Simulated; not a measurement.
# SnSO (1T monolayer (Janus)): G0W0 under other settings

A base run on SnSO (1T monolayer (Janus)), then changed inputs.

Calculated with an electronic-structure code; G0W0 on PBE, plane waves, PAW; PAW set soft_1.

This is a report of a sequence of runs, with most program output left out.

In doubt: GW ran without a cut-off Coulomb interaction for the vacuum (step 4), so the values of those runs are not to be relied on.

**1. Starting point**

The cell holds 3 atoms: 1 Sn, 1 O and 1 S. Its edges and angles: a = 3.463 Å, b = 3.463 Å, c = 28.200 Å, α = 90.0°, β = 90.0°, γ = 120.0°. Vacuum lies along c.

The structure was relaxed with PBE. The runs that relaxed it are not among those shown. The Coulomb interaction is cut off across the vacuum.

**2. The base run: 3×3×1 mesh, 263 empty bands, screening to 54 eV, PAW set soft_1 files**

Now the one-shot GW correction: screening in the RPA, then the self-energy of the levels asked for. This step takes PAW set soft_1 files.

Contents of input.yaml:

```yaml
crystal:
  lattice:
    - [3.4627542036, 0.0, 0.0]
    - [-1.7313771018, 2.9988331074, 0.0]
    - [0.0, 0.0, 28.2]
  atoms:
    - { symbol: Sn, position: [0.0, 0.0, 0.5105366103] }
    - { symbol: O, position: [0.3333333333, 0.6666666667, 0.5439475184] }
    - { symbol: S, position: [0.6666666667, 0.3333333333, 0.4560524816] }
  periodic: [true, true, false]
kpoints:
  mp_grid: { grid: [3, 3, 1] }
hamiltonian:
  xc: pbe
  pseudopotentials: { kind: paw, paw: { folder: soft_1 } }
scf:
  occupations: { method: fixed }
gw:
  n_empty_bands: 263
  ecut_chi: 54.0
  qp_bands: [v2, c2]
  qp_kpoints: band_edges
  screening: { model: contour_deformation }
```

Run with:

```bash
dft run input.yaml --threads 4 --pin off --max-ram 17510MiB --backend cpu --events-out ev --progress --plain --runs-dir out
```

Elapsed: 21 s, on 4 threads of Arm Neoverse V1, shared host; peak memory 1.6 GiB; 77 s of CPU time.

Numbers from this step:

```
bands summed                                 : 276
plane waves in the screening matrix          : 261
q-points in the mesh                         : 9
G0W0 gap on the mesh                         : 1.547 eV
k of the valence top                         : 0, 0, 0
k of the conduction bottom                   : 0, 0, 0
starting gap on the mesh                     : 0.8293 eV
Z at the valence top                         : 0.6476
Z at the conduction bottom                   : 0.6835
least direct G0W0 gap on the computed points : 1.547 eV
```

The gap on the mesh goes from 0.83 eV to 1.55 eV, a correction of +0.72 eV. Between the two edge states, bare exchange in place of the xc potential would open the gap by 6.53 eV, and correlation takes back 5.82 eV.

**3. Variant: taller cell**

The cell differs from the one that the last finished run ended in (c 28.200 → 40.200 Å).

input.yaml, the sections that differ from step 2:

```yaml
crystal:
  lattice:
    - [3.4627542036, 0.0, 0.0]
    - [-1.7313771018, 2.9988331074, 0.0]
    - [0.0, 0.0, 40.2]
  atoms:
    - { symbol: Sn, position: [0.0, 0.0, 0.5073913535] }
    - { symbol: O, position: [0.3333333333, 0.6666666667, 0.5308288562] }
    - { symbol: S, position: [0.6666666667, 0.3333333333, 0.4691711438] }
  periodic: [true, true, false]
gw:
  n_empty_bands: 376
  ecut_chi: 54.0
  qp_bands: [v2, c2]
  qp_kpoints: band_edges
  screening: { model: contour_deformation }
# kpoints, hamiltonian, scf: as in step 2
```

Run time: 57 s. Hardware: 4 threads; peak memory 2.7 GiB; 3.6 min of CPU time.

The G0W0 gap on the mesh is 1.547 eV.

Against the base:

```tsv
setting	base	variant
empty bands	263	376
cell height (Å)	28.2	40.2
```

```tsv
quantity	variant	base
starting gap on the mesh	0.829	0.829
G0W0 gap on the mesh	1.547	1.547
least direct G0W0 gap on the computed points	1.547	1.547
Z at the valence top	0.648	0.648
Z at the conduction bottom	0.683	0.684
```

**4. Variant: repeated sheets, Coulomb interaction not cut**

The cell differs from the one that the last finished run ended in (c 40.200 → 18.500 Å).

input.yaml, the sections that differ from step 3:

```yaml
crystal:
  lattice:
    - [3.4627542036, 0.0, 0.0]
    - [-1.7313771018, 2.9988331074, 0.0]
    - [0.0, 0.0, 18.5]
  atoms:
    - { symbol: Sn, position: [0.0, 0.0, 0.5160612113] }
    - { symbol: O, position: [0.3333333333, 0.6666666667, 0.5669902713] }
    - { symbol: S, position: [0.6666666667, 0.3333333333, 0.4330097287] }
  periodic: [true, true, true]
gw:
  n_empty_bands: 173
  ecut_chi: 54.0
  qp_bands: [v2, c2]
  qp_kpoints: band_edges
  screening: { model: contour_deformation }
# kpoints, hamiltonian, scf: as in step 3
```

Wall time 7.7 s (4 threads); peak memory 0.86 GiB; 26 s of CPU time.

Against the base:

```tsv
setting	base	variant
empty bands	263	173
cell height (Å)	28.2	18.5
Coulomb cut-off	across the vacuum	none
```

```tsv
quantity	variant	base
starting gap on the mesh	0.828	0.829
G0W0 gap on the mesh	1.538	1.547
least direct G0W0 gap on the computed points	1.538	1.547
Z at the valence top	0.649	0.648
Z at the conduction bottom	0.685	0.684
```

**5. What came out**

| Property | Result |
| --- | --- |
| base | 1.55 eV, 21 s |
| taller cell | 1.55 eV, 57 s |
| repeated sheets, Coulomb interaction not cut | 1.54 eV, 7.7 s |

**Reading.** Taller cell: the gap moves by −0.001 eV and the time by a factor of 2.7. The variant differs from the base in empty bands and cell height together, so the change can't be laid to one of them. Repeated sheets, Coulomb interaction not cut: the gap moves by −0.01 eV and the time by a factor of 0.36; such settings are too crude to quote. The variant differs from the base in empty bands, cell height and Coulomb cut-off together, so the change can't be laid to one of them. All runs here use a coarse mesh and modest cutoffs; they test settings and are not final values. Mesh or cutoff lie under what a gap needs, so these runs test behaviour and cost; their gaps are not to be quoted. The mesh in the plane is coarse for a sheet; gap and any exciton binding can still move on denser ones. The many-body steps are scalar-relativistic: spin-orbit coupling is not in them.

[Paths, hosts, dates, memory and timing lines, banners, echoed tables and standing remarks are left out of the program output.]

[Logs are printed without paths, hosts, clocks, repeated set-up lines and the standing remarks that a program may print on its own settings, such as how far it seeks lower states.]

[Runs of the session that timed out or met a known fault of the program may be left out.]

[Cells called generated may have been cut or substituted from an entry of the Crystallography Open Database or the Materials Project.]

[Hosts, paths, dates, database ids (printed as entryN), source tags and the programs' standing remarks are cut or masked in the printed files.]
